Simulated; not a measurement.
# What HfSi (model cell, started as CsCl type) distorts into

Wanted: the energy along a soft mode of HfSi (model cell, started as CsCl type) and the structure at the end.

Program: an electronic-structure code. Level of theory: DFT LDA, scalar-relativistic, plane waves, PAW. Results are calculated unless marked as measured.

The structure was built from a prototype and need not be the compound's stable phase.

### 1. Starting point

The structure is cubic, space group Pm-3m (No. 221). The conventional cell has a = 3.223 Å, b = 3.223 Å, c = 3.223 Å, α = 90.00°, β = 90.00°, γ = 90.00°. Nearest to Hf lie 8 Si at 2.79 Å. Nearest to Si lie 8 Hf at 2.79 Å. Farther neighbours are not listed.

### 2. Phonons on a q mesh

The cell comes from relaxations at this level that are not shown. Stability and thermal properties need the whole zone. Linear response on a 4×4×4 q mesh gives force constants as far as a supercell of that size would.

input.yaml reads:

```yaml
crystal:
  lattice:
    - [3.2232760924, 0.0, 0.0]
    - [0.0, 3.2232760924, 0.0]
    - [0.0, 0.0, 3.2232760924]
  atoms:
    - { symbol: Hf, position: [0.0, 0.0, 0.0] }
    - { symbol: Si, position: [0.5, 0.5, 0.5] }
kpoints:
  mp_grid: { grid: [16, 16, 16] }
hamiltonian:
  xc: lda
scf:
  occupations: { method: methfessel_paxton, width: 0.2 }
output:
  eigenvalues: true
phonons:
  method: dfpt
  qmesh: [4, 4, 4]
  temperatures: { t_max: 1000, t_step: 50 }
  qpath:
    path:
      - [[0.0, 0.0, 0.0], [0.0, 0.5, 0.0], [0.5, 0.5, 0.0], [0.0, 0.0, 0.0], [0.5, 0.5, 0.5], [0.0, 0.5, 0.0]]
      - [[0.5, 0.5, 0.5], [0.5, 0.5, 0.0]]
    npoints: 10
```

Launch:

```
$ dft run input.yaml --threads 4 --pin off --max-ram 7168MiB --backend cpu --events-out ev --progress --plain --runs-dir out
```

Numbers of over 12 decimals in the logs are rounded to 6 here.

Log:

```text
Engine: dft, aarch64-unknown-linux-gnu
Pseudopotentials: kind: paw
Pseudopotential: Hf, paw, valence charge 26, recommended cutoff 420 eV (normal), Hf.paw
Pseudopotential: Si, paw, valence charge 4, recommended cutoff 420 eV (normal), Si.paw
Functional definition: SPW92
  exchange = slater_x
  correlation = pw_c
Crystal: 2 atoms, lattice volume = 33.488 Å³
Basis set: ecut = 420 eV, 691 PW (Γ), exchange–correlation on 48×48×48 points (8 copies of the dense FFT grid, shifted against one another)
Bands: 19, of which v1, the nominal top of the filled ones, is band 15 counted from 1 (14 counted from 0)
Symmetry: 48 space group operations
k-points: 165 of 4096
Non-local potential: Hf, projectors of the file, l = 0: 3, l = 1: 2, l = 2: 2, l = 3: 3
Non-local potential: Si, projectors of the file, l = 0: 2, l = 1: 2, l = 2: 2
PAW form: soft (Blöchl's): semilocal exchange-correlation on the pseudo side does not see the compensation charge
PAW frozen core: Hf, regenerated for the run's functional, and the local potential with it (the file was generated under x = pbe(κ = 0.804, μ = 0.219515), c = pbe(β = 0.066725))
PAW frozen core: Si, regenerated for the run's functional, and the local potential with it (the file was generated under x = pbe(κ = 0.804, μ = 0.219515), c = pbe(β = 0.066725))
PAW one-centre angular grid: Hf, 590 points (default); XC on 64 Gauss nodes
PAW one-centre angular grid: Si, 110 points (default); XC on 64 Gauss nodes
Initial density: superposition of atomic densities (neutral atoms: chi_scale 0, normalization atom), corrected by the library's trained network
Initial wavefunctions: pseudopotential atomic-orbital guess
Functional: x = slater, c = lda
SCF iter   1: F=—  HF=-16086.157872 eV  |F-HF|=—  |Δ(HF+E_count)|=         —  Δρ=7.52e-3  dr2=2.16e-2  ethr=1.77e-3  ⟨swp⟩=4.9  Hψ=13126  notcnv=0
preconditioner: auto → none  [metal: Δε(μ)=0.015 eV  Ē_g=16.642 eV  σ=0.200 eV  W_gap=0.06  n_scr=6 (ndim 8)  ℏωp=34.0 eV  f_vac=0.000  D(μ)=2.45/eV (n_scr^D=26)  sad-step TF]
SCF iter   2: F=—  HF=-16086.154140 eV  |F-HF|=—  |Δ(HF+E_count)|=   3.73e-3  S|Δr|=    0.00e0  Δρ=4.27e-3  dr2=6.05e-3  ethr=7.20e-5  ⟨swp⟩=1.0  Hψ=4466  notcnv=0
SCF iter   3: F=—  HF=-16086.153340 eV  |F-HF|=—  |Δ(HF+E_count)|=   8.00e-4  S|Δr|=    0.00e0  Δρ=1.07e-3  dr2=2.73e-4  ethr=2.02e-5  ⟨swp⟩=2.0  Hψ=4942  notcnv=0
SCF iter   4: F=—  HF=-16086.152696 eV  |F-HF|=—  |Δ(HF+E_count)|=   6.44e-4  S|Δr|=    0.00e0  Δρ=2.79e-4  dr2=2.23e-5  ethr=9.12e-7  ⟨swp⟩=2.1  Hψ=5645  notcnv=0  defer=1
SCF iter   5: F=—  HF=-16086.152702 eV  |F-HF|=—  |Δ(HF+E_count)|=   6.47e-6  S|Δr|=    0.00e0  Δρ=7.24e-5  dr2=1.20e-6  ethr=7.42e-8  ⟨swp⟩=2.0  Hψ=5622  notcnv=0  defer=1
SCF iter   6: F=—  HF=-16086.152702 eV  |F-HF|=—  |Δ(HF+E_count)|=   2.16e-7  S|Δr|=    0.00e0  Δρ=1.80e-5  dr2=1.86e-7  ethr=4.00e-9  ⟨swp⟩=2.0  Hψ=5659  notcnv=0  defer=1
SCF iter   7: F=—  HF=-16086.152702 eV  |F-HF|=—  |Δ(HF+E_count)|=   4.61e-8  S|Δr|=    0.00e0  Δρ=1.02e-6  dr2=2.16e-10  ethr=6.19e-10  ⟨swp⟩=2.0  Hψ=3812  notcnv=0  defer=1
SCF iter   8: F=-16086.152702 eV  HF=-16086.152702 eV  |F-HF|=5.46e-12  |Δ(HF+E_count)|=  1.36e-10  S|Δr|=    0.00e0  Δρ=1.63e-7  dr2=5.43e-12  ethr=1.00e-12  ⟨swp⟩=4.4  Hψ=17026  notcnv=0
the search or the solves at the SCF's close seem to have found levels that the self-consistency loop had missed (the run counts 1). By its estimate they hold under 1e-12 electrons; where the run keeps them, the occupations were computed again with them
SCF 1 converged in 8 iterations: F = -16086.152702 eV  dr2 = 5.43e-12
  greatest PAW one-centre occupation: 0.998 electrons in one spin orbital (limit 2), on the Hf atom at site 0 (counted from 0), in its partial waves of l = 3
Initial density: read from a saved state, or passed on in memory by an earlier SCF of this step, an earlier step, the calling program or the single point that the run made first
iter 1 solved again at ethr=3.74e-9 eV; its pass at ethr=3.10e-3 eV (dr2=1.12e-6 eV) is discarded
SCF iter   1: F=—  HF=-16086.152702 eV  |F-HF|=—  |Δ(HF+E_count)|=         —  Δρ=1.60e-7  dr2=3.93e-12  ethr=3.74e-9  ⟨swp⟩=4.0  Hψ=23700  notcnv=0
eigensolver tolerance schedule: the retry pair's looser diagonalisation over-reported the residual by 286103.60 of it (diagonalisation noise at 0.53 of the residual, at the tolerance the schedule requests for it); recorded, not acted on — ethr = c·dr2/N_el stays at c = 1.0e-1
preconditioner: auto → none  [metal: Δε(μ)=0.008 eV  Ē_g=16.575 eV  σ=0.200 eV  W_gap=0.03  n_scr=6 (ndim 8)  ℏωp=34.0 eV  f_vac=0.000  D(μ)=2.49/eV (n_scr^D=26)]
SCF iter   2: F=-16086.152702 eV  HF=-16086.152702 eV  |F-HF|=5.46e-12  |Δ(HF+E_count)|=  8.20e-10  S|Δr|=    0.00e0  Δρ=5.69e-8  dr2=3.68e-13  ethr=1.00e-12  ⟨swp⟩=6.4  Hψ=14094  notcnv=0
SCF 2 converged in 2 iterations: F = -16086.152702 eV  dr2 = 3.68e-13
phonons: the bands overlap, so this run is a metal and interpolates without the dipole-dipole term. If the crystal is really an insulator or semiconductor, its LO-TO splitting is missing
NSCF: frozen V_eff on 165 k-points
NSCF: frozen V_eff on 405 k-points
DFPT response loops at q = (0, 0, 0) (fractional): preconditioner auto → Kerker (q_TF=auto, 2.679 Å⁻¹) (partly filled bands, converged f_vac=0.000); β = 1.00, the filter's whole step (`scf.mixing.beta` (0.50) is not read by the response loops under this deck's `scf.mixing.preconditioner`; to damp them name `kerker` or `kerker_dos`, under which they read `scf.mixing.beta`, and type it under 1.00, their step now; both keys bind the ground state too); Broyden in place of MSR1
NSCF: frozen V_eff on 2592 k-points
DFPT response loops at q = (0, 0, 0.25) (fractional): mixed as the last ones told, above
NSCF: frozen V_eff on 1458 k-points
DFPT response loops at q = (0, 0, -0.5) (fractional): mixed as the last ones told, above
NSCF: frozen V_eff on 4608 k-points
DFPT response loops at q = (0, 0.25, 0.25) (fractional): mixed as the last ones told, above
NSCF: frozen V_eff on 2592 k-points
DFPT response loops at q = (0, 0.25, -0.5) (fractional): mixed as the last ones told, above
NSCF: frozen V_eff on 1458 k-points
DFPT response loops at q = (0, -0.5, -0.5) (fractional): mixed as the last ones told, above
NSCF: frozen V_eff on 4352 k-points
DFPT response loops at q = (0.25, 0.25, 0.25) (fractional): mixed as the last ones told, above
NSCF: frozen V_eff on 4608 k-points
DFPT response loops at q = (0.25, 0.25, -0.5) (fractional): mixed as the last ones told, above
NSCF: frozen V_eff on 2592 k-points
DFPT response loops at q = (0.25, -0.5, -0.5) (fractional): mixed as the last ones told, above
NSCF: frozen V_eff on 810 k-points
DFPT response loops at q = (-0.5, -0.5, -0.5) (fractional): mixed as the last ones told, above
SCF converged after 8 iterations
Stability not checked: this state was not tested for a lower state beside it, because cold or Methfessel-Paxton smearing, or corrected tetrahedra, fill the levels in a way that the test cannot read (fill_not_monotonic; see scf.lower_state_search)
Free energy (F): -16086.152702 eV
Harris-Foulkes:  -16086.152702 eV  (|F-HF|=5.46e-12)
Internal energy: -16086.150960 eV  (E = F + TS)
E sigma→0 (E₀):  -16086.152267 eV
Entropy (-TS):   -0.001742 eV (-0.871 meV/atom)
Fermi energy:    17.583675 eV
--- Per-component energies (eV) ---
  E_band       = 28.411659
  E_kinetic    = 469.911748
  E_local      = -5805.736526  (includes V_loc(G=0)·N_el)
  E_nonlocal   = -1205.681736
  E_hartree    = 2737.794207
  E_xc         = -354.769985
  E_vxc        = -316.857872  (∫ρ·V_xc dr)
  E_paw        = -7171.960494  (= ΣΔE_a)
  E_vpaw       = 1411.187408  (= ΣTr[D̂ρ^β])
  E_aug_tail   = 0.000005  (compensation charges beyond the density's cutoff)
  E_ewald      = -4758.249752
  E_core_change = 2.541573  (= ΣΔE_core)
  E_smearing   = -0.001742  (= −TS)
  E_closure    = 0.000000  (closes the sum)
  Σ components = -16086.152702   (vs F -16086.152702, Δ=0.00e0)
--- Band table (eV; the first three rows and the last of 165) ---
  k-point 0: bands = [... 11 lower, 6.2285, 15.5915, 15.5915, 19.7303, 19.7303, 19.7303, 21.3995, 21.3995]
  k-point 1: bands = [... 11 lower, 6.2994, 15.5332, 15.6302, 19.4901, 19.4901, 19.5994, 21.4222, 21.6594]
  k-point 2: bands = [... 11 lower, 6.5086, 15.2948, 15.7438, 19.0018, 19.0018, 19.4196, 21.4877, 22.2123]
  k-point 164: bands = [... 11 lower, 12.8150, 12.8150, 12.8150, 13.3304, 21.2456, 21.2456, 21.2456, 24.0866]
--- Phonons (Γ-DFPT): 2 representative perturbations + reference (Σ response iterations 6) ---
  ASR residual: 6.300e-5 → 0.000e0 eV/Å²; symmetrization residual: 7.709e-7 eV/Å²
  ASR residual per site (eV/Å²): 6.30e-5 9.51e-6
  Γ frequencies (cm⁻¹): 0.00 0.00 0.00 224.55 224.55 224.55
--- Phonons (arbitrary-q DFPT): 10 irreducible q on the 4×4×4 mesh ---
  q = [0.0000, 0.0000, 0.0000] (star 1, of the zone-centre solve; hermiticity 3.43e-7, symmetrization 1.07e-12): -0.00 0.00 0.00 224.55 224.55 224.55
  q = [0.0000, 0.0000, 0.2500] (star 6, 4 solved perturbations in 4032 linear systems a pass and spin channel, the states on 1296 of 4096 k-point pairs; hermiticity 1.59e-7, symmetrization 2.96e-13): -70.40 -70.40 4.40 223.20 223.20 240.29
  q = [0.0000, 0.0000, -0.5000] (star 3, 4 solved perturbations in 2268 linear systems a pass and spin channel, the states on 729 of 4096 k-point pairs; hermiticity 2.64e-14, symmetrization 2.73e-12): -68.03 -68.03 106.28 195.73 195.73 212.36
  q = [0.0000, 0.2500, 0.2500] (star 12, 4 solved perturbations in 7056 linear systems a pass and spin channel, the states on 2304 of 4096 k-point pairs; hermiticity 1.75e-7, symmetrization 8.48e-14): -97.05 -43.93 88.01 199.69 219.38 250.17
  q = [0.0000, 0.2500, -0.5000] (star 12, 6 solved perturbations on 1296 of 4096 k-point pairs; hermiticity 5.68e-8, symmetrization 5.74e-14): -36.29 33.30 52.49 199.83 224.43 234.17
  q = [0.0000, -0.5000, -0.5000] (star 3, 4 solved perturbations in 2268 linear systems a pass and spin channel, the states on 729 of 4096 k-point pairs; hermiticity 5.44e-8, symmetrization 6.46e-13): -89.23 -89.23 31.79 147.63 247.18 247.18
  q = [0.2500, 0.2500, 0.2500] (star 8, 2 solved perturbations on 2176 of 4096 k-point pairs; hermiticity 1.52e-7, symmetrization 1.57e-12): -77.63 -77.63 55.80 179.09 220.19 220.19
  q = [0.2500, 0.2500, -0.5000] (star 12, 4 solved perturbations in 7056 linear systems a pass and spin channel, the states on 2304 of 4096 k-point pairs; hermiticity 2.77e-8, symmetrization 2.91e-12): -40.26 -32.34 78.06 192.83 208.22 234.01
  q = [0.2500, -0.5000, -0.5000] (star 6, 4 solved perturbations in 4032 linear systems a pass and spin channel, the states on 1296 of 4096 k-point pairs; hermiticity 5.50e-8, symmetrization 3.96e-13): 49.81 49.81 93.57 182.37 216.72 216.72
  q = [-0.5000, -0.5000, -0.5000] (star 1, 2 solved perturbations on 405 of 4096 k-point pairs; hermiticity 4.81e-14, symmetrization 1.81e-11): 98.29 98.29 98.29 152.10 152.10 152.10
  sum rule: each row above includes the acoustic sum rule's correction from the zone centre's row sums; it moved no ω² by more than (0.31 cm⁻¹)²
  mesh force constants: q→R imaginary residual 6.56e-18; ASR residual 6.300e-5 → 0.000e0 eV/Å²; symmetrization residual 3.553e-15 eV/Å²
  interpolated dispersion: 62 rows × 6 modes
  density of states and harmonic sums: on the 20×20×20 q-mesh, interpolated from the force constants of a 4×4×4 supercell (no non-analytic term)
  largest difference from the sums on the solved wave vectors: F 6.17e-3 eV, S 7.49e-6 and C_V 8.19e-7 eV/K
  zero-point energy: 0.045210 eV/cell   skipped modes (ω ≤ 0): 458, of them read as no rigid motion or as one in doubt: 455 (1.599e0 modes/cell left out, lowest -97.43 cm⁻¹)   left out of the sums: 2.67e-1 of the cell's modes: C_V's classical limit lies that fraction below 3 k_B per atom; for a crystal, a wire or a layer, F and S can be off by more, and a phonons.interpolated_qmesh denser along its periods is the remedy for the sampling
```

Run time: 11 min. Hardware: 4 threads of Arm Neoverse V2, shared host; peak memory 3.7 GiB; 42 min of CPU time.

Numbers from this step:

- volume per atom: 16.74 Å³
- gap on the k-mesh: 0 eV
- sum-rule residual before enforcement: 6.30e-5 eV/Å²
- lowest frequency on the path: -97.05 cm⁻¹
- point group: m-3m
- highest frequency on the path or at a solved wavevector: 250.2 cm⁻¹
- highest optical mode at the zone centre (no LO-TO term): 224.6 cm⁻¹
- lowest optical zone-centre mode: 224.6 cm⁻¹
- lowest mode on the q mesh (acoustic modes at Γ apart): -97.05 cm⁻¹

Frequencies (cm⁻¹) solved at each irreducible wavevector; negative means imaginary. Frequencies by wavevector, by row:

| q in reciprocal lattice units | star | mode 1 | mode 2 | mode 3 | mode 4 | mode 5 | mode 6 |
| --- | --- | --- | --- | --- | --- | --- | --- |
| 0 0 0 | 1 | 0 | 0 | 0 | 224.6 | 224.6 | 224.6 |
| 0 0 0.25 | 6 | -70.4 | -70.4 | 4.4 | 223.2 | 223.2 | 240.3 |
| 0 0 -0.5 | 3 | -68 | -68 | 106.3 | 195.7 | 195.7 | 212.4 |
| 0 0.25 0.25 | 12 | -97 | -43.9 | 88 | 199.7 | 219.4 | 250.2 |
| 0 0.25 -0.5 | 12 | -36.3 | 33.3 | 52.5 | 199.8 | 224.4 | 234.2 |
| 0 -0.5 -0.5 | 3 | -89.2 | -89.2 | 31.8 | 147.6 | 247.2 | 247.2 |
| 0.25 0.25 0.25 | 8 | -77.6 | -77.6 | 55.8 | 179.1 | 220.2 | 220.2 |
| 0.25 0.25 -0.5 | 12 | -40.3 | -32.3 | 78.1 | 192.8 | 208.2 | 234 |
| 0.25 -0.5 -0.5 | 6 | 49.8 | 49.8 | 93.6 | 182.4 | 216.7 | 216.7 |
| -0.5 -0.5 -0.5 | 1 | 98.3 | 98.3 | 98.3 | 152.1 | 152.1 | 152.1 |

Interpolated from a 4×4×4 q mesh. The phonon branches at the labelled points (cm⁻¹):

| point | branch 1 | branch 2 | branch 3 | branch 4 | branch 5 | branch 6 |
| --- | --- | --- | --- | --- | --- | --- |
| Γ | 0 | 0 | 0 | 224 | 224 | 224 |
| halfway | -70 | -70 | 4 | 223 | 223 | 240 |
| X | -68 | -68 | 106 | 196 | 196 | 212 |
| halfway | -36 | 33 | 52 | 200 | 224 | 234 |
| M | -89 | -89 | 32 | 148 | 247 | 247 |
| halfway | -97 | -44 | 88 | 200 | 219 | 250 |
| Γ | 0 | 0 | 0 | 224 | 224 | 224 |
| halfway | -78 | -78 | 56 | 179 | 220 | 220 |
| R | 98 | 98 | 98 | 152 | 152 | 152 |
| halfway | -40 | -32 | 78 | 193 | 208 | 234 |
| X | -68 | -68 | 106 | 196 | 196 | 212 |
| jump to R | 98 | 98 | 98 | 152 | 152 | 152 |
| halfway | 50 | 50 | 94 | 182 | 217 | 217 |
| M | -89 | -89 | 32 | 148 | 247 | 247 |

The phonon branches as a text plot (rows in cm⁻¹):

```
    243 |   **      *************    **                       ***
    228 |**** *   ***    *    *******  *           *****
    214 |    *******      **** *    *   ***         *** **   *
    200 |      *****      *****      **  ***      ********  *
    185 |           **                  *   *    ***       ***
    171 |             *  *             *     *   *         *  *
    156 |               *                     ***         *    **
    142 |              *
    127 |
    113 |       *                                        *
     98 |      * *                           ******     * ****
     84 |         *        ***         *    **   * **  *   *
     69 |     *    *          *      **    *      *  **     * *
     55 |                 *    *    *   *   *     *          * *
     40 |    *      *** **                         *  *         *
     26 |              *  *     *  *
     11 |   *                    *                   *
     -3 |          *              *        *
    -18 |**         *      **    *                 *
    -32 | **       *             * *     **         *  *
    -46 |  *      * *    *   *  *                   ***
    -61 |       **   *        ***   *                  ***    *
    -75 |   ****      * ***             *                      *
    -90 |              **  *****     ***                        *
         Γ      X      M          Γ            R        X|R     M
```

Symmetry leaves 10 wavevectors to solve. The lowest mode among them, the acoustic zeros apart, lies at q = (0, 0.25, 0.25) and is imaginary, 97.0i cm⁻¹, so the energy falls along it.

### 3. The mode frozen in, largest atomic shift 0 Å

The mode followed lies at q = (0, 0.25, 0.25) with frequency 97.1i cm⁻¹, the softest among the wavevectors solved. At small amplitude the distorted cell has space group no. 51 by a symmetry search on the positions. The undistorted cell that holds it gives the zero of energy on the same k mesh.

System of this step: HfSi (model cell, started as CsCl type). The structure is cubic, space group Pm-3m (No. 221). The conventional cell has a = 3.223 Å, b = 3.223 Å, c = 3.223 Å, α = 90.00°, β = 90.00°, γ = 90.00°. Nearest to Hf lie 8 Si at 2.79 Å. Nearest to Si lie 8 Hf at 2.79 Å. Farther neighbours are not listed.

input.yaml reads:

```yaml
crystal:
  lattice:
    - [3.2232760924, 0.0, 0.0]
    - [0.0, 3.2232760924, -3.2232760924]
    - [0.0, 6.4465521849, 6.4465521849]
  atoms:
    - { symbol: Hf, position: [0.0, 0.0, 0.0] }
    - { symbol: Hf, position: [0.0, 0.5, 0.25] }
    - { symbol: Hf, position: [0.0, 0.0, 0.5] }
    - { symbol: Hf, position: [0.0, 0.5, 0.75] }
    - { symbol: Si, position: [0.5, 0.0, 0.25] }
    - { symbol: Si, position: [0.5, 0.5, 0.5] }
    - { symbol: Si, position: [0.5, 0.0, 0.75] }
    - { symbol: Si, position: [0.5, 0.5, 0.0] }
kpoints:
  mp_grid: { grid: [12, 8, 4] }
hamiltonian:
  xc: lda
scf:
  occupations: { method: methfessel_paxton, width: 0.2 }
output:
  forces: true
  stress: true
  eigenvalues: true
```

Log:

```text
[...]
Crystal: 8 atoms, lattice volume = 133.953 Å³
Basis set: ecut = 420 eV, 2667 PW (Γ)
Bands: 72, of which v1, the nominal top of the filled ones, is band 60 counted from 1 (59 counted from 0)
Symmetry: 32 space group operations
[...]
k-points: 105 of 384
[...]
k-point 0: bands = [... 56 lower, 15.5916, 17.6511, 17.6511, 18.1332, 18.1332, 18.9616, 18.9616, 19.7313, ... 8 higher]
  k-point 1: bands = [... 56 lower, 16.1389, 17.5574, 17.5765, 18.1688, 18.3281, 18.7612, 18.9993, 19.0347, ... 8 higher]
  k-point 2: bands = [... 56 lower, 17.0216, 17.0216, 17.9695, 17.9695, 18.4093, 18.4093, 18.7470, 18.7470, ... 8 higher]
  k-point 104: bands = [... 56 lower, 16.6647, 16.6647, 16.6647, 16.6647, 18.6293, 18.6293, 18.6293, 18.6293, ... 8 higher]
[key lines of the parts left out:]
SCF converged after 8 iterations
Free energy (F): -64344.597355 eV
Fermi energy:    17.582013 eV
P = ⅓ Tr σ = 0.0430 GPa (0.430 kbar)
```

Wall time 16 s (4 threads); peak memory 0.96 GiB.

This step gave:

```yaml
pressure: 0.04303 GPa
energy_from_the_undistorted_cell: 0 meV/atom
```

The run ends at a pressure of 0.04 GPa.

### 4. The mode frozen in, largest atomic shift 0.6 Å

The atoms are moved along the unstable eigenvector, the largest shift by 0.6 Å, with the cell fixed.

input.yaml, the sections that differ from step 3:

```yaml
crystal:
  lattice:
    - [3.2232760924, 0.0, 0.0]
    - [0.0, 3.2232760924, -3.2232760924]
    - [0.0, 6.4465521849, 6.4465521849]
  atoms:
    - { symbol: Hf, position: [0.0, -0.0972237607, 0.0] }
    - { symbol: Hf, position: [0.0, 0.5, 0.25] }
    - { symbol: Hf, position: [0.0, 0.0972237607, 0.5] }
    - { symbol: Hf, position: [0.0, 0.5, 0.75] }
    - { symbol: Si, position: [0.5, 0.0, 0.25] }
    - { symbol: Si, position: [0.5, 0.6316251095, 0.5] }
    - { symbol: Si, position: [0.5, 0.0, 0.75] }
    - { symbol: Si, position: [0.5, 0.3683748905, 0.0] }
# kpoints, hamiltonian, scf, output: as in step 3
```

Log:

```text
[...]
Crystal: 8 atoms, lattice volume = 133.953 Å³
Basis set: ecut = 420 eV, 2667 PW (Γ)
Bands: 72, of which v1, the nominal top of the filled ones, is band 60 counted from 1 (59 counted from 0)
Symmetry: 8 space group operations
[...]
k-points: 105 of 384
[...]
k-point 0: bands = [... 56 lower, 15.9606, 17.5846, 17.6535, 18.2386, 18.2970, 18.8928, 18.8934, 18.9952, ... 8 higher]
  k-point 1: bands = [... 56 lower, 16.5304, 17.4728, 17.6027, 18.2766, 18.3941, 18.4517, 18.6709, 18.9779, ... 8 higher]
  k-point 2: bands = [... 56 lower, 17.1977, 17.1977, 17.7341, 17.7341, 18.4173, 18.4173, 18.6608, 18.6608, ... 8 higher]
  k-point 104: bands = [... 56 lower, 16.7528, 16.7528, 17.0786, 17.0786, 17.9134, 17.9134, 18.1402, 18.1402, ... 8 higher]
[key lines of the parts left out:]
SCF converged after 9 iterations
Free energy (F): -64345.238914 eV
Fermi energy:    17.692143 eV
P = ⅓ Tr σ = -1.2065 GPa (-12.065 kbar)
```

Elapsed: 16 s, on 4 threads; peak memory 0.97 GiB.

Numbers from this step:

```yaml
pressure: -1.206 GPa
energy_from_the_undistorted_cell: -80.77 meV/atom
```

The energy, extrapolated to zero smearing, is -80.77 meV/atom against the undistorted cell.

The run ends at a pressure of -1.21 GPa, with forces up to 0.95 eV/Å.

(Continued in part 2 of 3.)

[Logs are printed without paths, hosts, clocks, repeated set-up lines and the standing remarks that a program may print on its own settings, such as how far it seeks lower states.]

[Hosts, paths, dates, database ids (printed as entryN), source tags and the programs' standing remarks are cut or masked in the printed files.]
